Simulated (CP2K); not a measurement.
# Near-edge X-ray absorption of fluoroethylene carbonate by TDDFT, part 3 of 3

Aim: the absorption lines of gas-phase fluoroethylene carbonate (C K edge), atom by atom, and how they depend on functional, basis and the core-level correction.

CP2K 2026.2; core excitations of fluoroethylene carbonate by linear-response TDDFT with core-valence separation.

So far. Step 6 (Another basis, C K edge): Against PBEh(45%) in aug-cc-pVDZ, the leading lines move by -0.20 eV (C2, to 286.91), -0.26 eV (C3, to 284.91) and -0.23 eV (C5, to 284.94); the strength of C2's goes from 0.0681 to 0.0771. Step 7 (Full TDDFT, C K edge): Against PBEh(45%) in aug-cc-pVDZ, the leading lines move by -0.01 eV (C2, to 287.10), 0.00 eV (C3, to 285.17) and 0.00 eV (C5, to 285.17).

### 8. Scalar relativity, C K edge

Level of this step: core excitations by linear-response TDDFT with core-valence separation, all-electron GAPW, PBEh(45%) (CP2K).

Changed: relativity from none to ZORA.

The input, run.inp:

```
&GLOBAL
  PROJECT mol
  RUN_TYPE ENERGY
  PRINT_LEVEL LOW
  PREFERRED_DIAG_LIBRARY SCALAPACK
&END GLOBAL
&FORCE_EVAL
  &DFT
    BASIS_SET_FILE_NAME EMSL_BASIS_SETS
    POTENTIAL_FILE_NAME POTENTIAL
    AUTO_BASIS RI_XAS MEDIUM
    CHARGE 0
    &MGRID
      CUTOFF 300
      REL_CUTOFF 50
      NGRIDS 5
    &END MGRID
    &QS
      METHOD GAPW
    &END QS
    &POISSON
      PERIODIC NONE
      PSOLVER WAVELET
    &END POISSON
    &SCF
      SCF_GUESS ATOMIC
      EPS_SCF 1.0E-07
      MAX_SCF 60
    &END SCF
    &RELATIVISTIC
      METHOD ZORA
      ZORA_TYPE MP
      TRANSFORMATION ATOM
    &END RELATIVISTIC
    &XC
      &XC_FUNCTIONAL
        &HYB_GGA_XC_PBEH
          _BETA 0.45
        &END HYB_GGA_XC_PBEH
      &END XC_FUNCTIONAL
      &HF
        FRACTION 0.45
        &MEMORY
          MAX_MEMORY 3600
        &END MEMORY
      &END HF
    &END XC
    &XAS_TDP
      &DONOR_STATES
        DEFINE_EXCITED BY_INDEX
        ATOM_LIST 2 3 5
        STATE_TYPES 1s 1s 1s
        N_SEARCH 7
        LOCALIZE
      &END DONOR_STATES
      TAMM_DANCOFF T
      N_EXCITED 30
      GRID C 150 200
      &KERNEL
        RI_REGION 3
        &XC_FUNCTIONAL
          &HYB_GGA_XC_PBEH
            _BETA 0.45
          &END HYB_GGA_XC_PBEH
        &END XC_FUNCTIONAL
        &EXACT_EXCHANGE
          FRACTION 0.45
        &END EXACT_EXCHANGE
      &END KERNEL
    &END XAS_TDP
    &LOCALIZE
    &END LOCALIZE
  &END DFT
  &SUBSYS
    &CELL
      ABC 13 13 13
      PERIODIC NONE
    &END CELL
    &TOPOLOGY
      &CENTER_COORDINATES
      &END CENTER_COORDINATES
    &END TOPOLOGY
    &COORD
      F    -1.136066    1.174984   -1.060594
      C    -0.581248    0.762982    0.160665
      C    -0.624768   -0.756849    0.243516
      O     0.636653   -1.141284   -0.348794
      C     1.472815   -0.060477   -0.344932
      O     2.613026   -0.066870   -0.706824
      O     0.800206    1.063495    0.158791
      H    -1.075339    1.322414    0.962362
      H    -1.441964   -1.183612   -0.346168
      H    -0.663317   -1.114784    1.281977
    &END COORD
    &KIND F
      BASIS_SET aug-cc-pVDZ
      POTENTIAL ALL
    &END KIND
    &KIND C
      BASIS_SET aug-cc-pVDZ
      POTENTIAL ALL
    &END KIND
    &KIND O
      BASIS_SET aug-cc-pVDZ
      POTENTIAL ALL
    &END KIND
    &KIND H
      BASIS_SET aug-cc-pVDZ
      POTENTIAL ALL
    &END KIND
  &END SUBSYS
&END FORCE_EVAL
```

The run is started by

```
> OMP_NUM_THREADS=2 cp2k.psmp -i run.inp -o run.out
```

Numbers of over 12 decimals in the logs are rounded to 6 here.

Log:

```text
 [... SCF ...]
 Total energy:                                              -441.647259
 [...]
  # Start of calculations for donor state of type 1s for atom   3 of kind C
    The following localized MO(s) have been associated with the donor state(s)
    based on the overlap with the components of a minimal STO basis:
                                             Spin   MO index     overlap(sum)
                                                1          7          0.98951
[...]
Mulliken population analysis retricted to the associated MO(s) yields:
                                                  Spin  MO index     charge
                                                     1         6      0.988
    Calculations done:
    First singlet XAS excitation energy (eV):                287.402841
  !===========================================================================!
  !     End of TDDFPT driven X-rays absorption spectroscopy calculations      !
  !===========================================================================!
 ENERGY| Total FORCE_EVAL ( QS ) energy [hartree]           -441.647259
```

Elapsed: 86 s, on 2 threads of Arm Neoverse V1, shared host; peak memory 1.9 GiB.

Against PBEh(45%) in aug-cc-pVDZ, the leading lines move by +0.29 eV (C2, to 287.40), +0.30 eV (C3, to 285.47) and +0.28 eV (C5, to 285.45).

### 9. Another input, C K edge

In this try the input is made faulty on purpose, to show what that does.

The input, run.inp:

```
&GLOBAL
  PROJECT mol
  RUN_TYPE ENERGY
  PRINT_LEVEL LOW
  PREFERRED_DIAG_LIBRARY SCALAPACK
&END GLOBAL
&FORCE_EVAL
  &DFT
    BASIS_SET_FILE_NAME EMSL_BASIS_SETS
    POTENTIAL_FILE_NAME POTENTIAL
    AUTO_BASIS RI_XAS MEDIUM
    CHARGE 0
    &MGRID
      CUTOFF 300
      REL_CUTOFF 50
      NGRIDS 5
    &END MGRID
    &QS
      METHOD GAPW
    &END QS
    &POISSON
      PERIODIC NONE
      PSOLVER WAVELET
    &END POISSON
    &SCF
      SCF_GUESS RESTART
      EPS_SCF 1.0E-07
      MAX_SCF 60
    &END SCF
    &XC
      &XC_FUNCTIONAL
        &HYB_GGA_XC_PBEH
          _BETA 0.45
        &END HYB_GGA_XC_PBEH
      &END XC_FUNCTIONAL
      &HF
        FRACTION 0.45
        &MEMORY
          MAX_MEMORY 3600
        &END MEMORY
      &END HF
    &END XC
    &XAS_TDP
      &DONOR_STATES
        DEFINE_EXCITED BY_INDEX
        ATOM_LIST 2 3 5
        STATE_TYPES 1s 1s 1s
        N_SEARCH 7
        LOCALIZE
      &END DONOR_STATES
      TAMM_DANCOFF T
      N_EXCITED 30
      GRID C 150 200
      &KERNEL
        RI_REGION 3
        &XC_FUNCTIONAL
          &HYB_GGA_XC_PBEH
            _BETA 0.45
          &END HYB_GGA_XC_PBEH
        &END XC_FUNCTIONAL
      &END KERNEL
    &END XAS_TDP
    &LOCALIZE
    &END LOCALIZE
  &END DFT
  &SUBSYS
    &CELL
      ABC 13 13 13
      PERIODIC NONE
    &END CELL
    &TOPOLOGY
      &CENTER_COORDINATES
      &END CENTER_COORDINATES
    &END TOPOLOGY
    &COORD
      F    -1.136066    1.174984   -1.060594
      C    -0.581248    0.762982    0.160665
      C    -0.624768   -0.756849    0.243516
      O     0.636653   -1.141284   -0.348794
      C     1.472815   -0.060477   -0.344932
      O     2.613026   -0.066870   -0.706824
      O     0.800206    1.063495    0.158791
      H    -1.075339    1.322414    0.962362
      H    -1.441964   -1.183612   -0.346168
      H    -0.663317   -1.114784    1.281977
    &END COORD
    &KIND F
      BASIS_SET aug-cc-pVDZ
      POTENTIAL ALL
    &END KIND
    &KIND C
      BASIS_SET aug-cc-pVDZ
      POTENTIAL ALL
    &END KIND
    &KIND O
      BASIS_SET aug-cc-pVDZ
      POTENTIAL ALL
    &END KIND
    &KIND H
      BASIS_SET aug-cc-pVDZ
      POTENTIAL ALL
    &END KIND
  &END SUBSYS
&END FORCE_EVAL
```

Log:

```text
 [... SCF ...]
 Total energy:                                              -441.257337
 [...]
  # Start of calculations for donor state of type 1s for atom   3 of kind C
    The following localized MO(s) have been associated with the donor state(s)
    based on the overlap with the components of a minimal STO basis:
                                             Spin   MO index     overlap(sum)
                                                1          7          0.99364
[...]
Mulliken population analysis retricted to the associated MO(s) yields:
                                                  Spin  MO index     charge
                                                     1         6      0.994
    Calculations done:
    First singlet XAS excitation energy (eV):                290.820838
  !===========================================================================!
  !     End of TDDFPT driven X-rays absorption spectroscopy calculations      !
  !===========================================================================!
 ENERGY| Total FORCE_EVAL ( QS ) energy [hartree]           -441.257337
```

The job ended after 33 s (2 threads; peak memory 1.9 GiB).

The input has a fault: exact exchange is left out of the kernel though the ground state has it. Against PBEh(45%) in aug-cc-pVDZ, the leading lines move by +4.37 eV (C3, to 289.54) and +8.08 eV (C5, to 293.25); the strength of C3's goes from 0.0465 to 0.0016, so the two may not be the same state. For C2 the rule picks another line of the list in the two runs, so no shift is given. The next line of C3 over the strength cut lies 2.39 eV higher, against 0.89.

Exact exchange in the kernel carries most of the electron–hole attraction. Without it the lines fall back towards bare orbital-energy differences, higher up and mixed.

```
                        atom  energy (eV)  states  strength, one atom
C2 (bonded to C, F, O and H)       292.65       1              0.0026
                                   293.70       1              0.0031
                                   294.07       1              0.0019
                                   294.38       1              0.0021
 C3 (bonded to C, O and 2 H)       289.54       1              0.0016
                                   291.93       1              0.0016
                                   292.28       1              0.0078
                                   292.44       1              0.0047
          C5 (bonded to 3 O)       293.25       1              0.0210
                                   293.43       1              0.0125
                                   293.59       1              0.0064
                                   293.96       1              0.0025
```

### 10. The C K edge level by level

| level | exact exchange (%) | C2 (eV) | C3 (eV) | C5 (eV) |
| --- | --- | --- | --- | --- |
| PBE0 | 25 | 281.43 | 279.40 | 280.30 |
| PBEh(45%) | 45 | 287.11 | 285.17 | 285.17 |
| PBEh(45%) + GW2X | 45 | 293.71 | 291.66 | 291.92 |

Leading lines.

### 11. Results

| Property | Result |
| --- | --- |
| C 1s ionisation energy, PBEh(45%) + GW2X | C2 297.44, C3 295.30 and C5 298.36 eV |
| C K edge, leading lines, PBEh(45%) + GW2X | C2 293.71 eV, C3 291.66 eV and C5 291.92 eV |

**Reading.** ZORA raises the C K line by 0.29 eV in this basis. At the C K edge the leading line of C2 moves from 281.4 eV (PBE0) to 287.1 eV (PBEh(45%)); with GW2X it lies at 293.7 eV (PBEh(45%)). At PBEh(45%) + GW2X the leading lines run from C3 (bonded to C, O and 2 H) to C2 (bonded to C, F, O and H) over 2.05 eV. Lines are vertical, at one geometry, with no vibrational structure. GW2X ionisation energies and lines can be off by 1 to 2 eV either way, and a good line position may hide errors that cancel. These values hold no scalar relativity, about 0.1 eV for C 1s. Rydberg lines, and the discretised continuum above threshold, depend on the basis and the box.

[Banner, clock and machine lines of the logs are left out without a mark of their own.]

[Logs are printed without paths, hosts, clocks, repeated set-up lines and the standing remarks that a program may print on its own settings, such as how far it seeks lower states.]

[Hosts, paths, dates, database ids (printed as entryN), source tags and the programs' standing remarks are cut or masked in the printed files.]
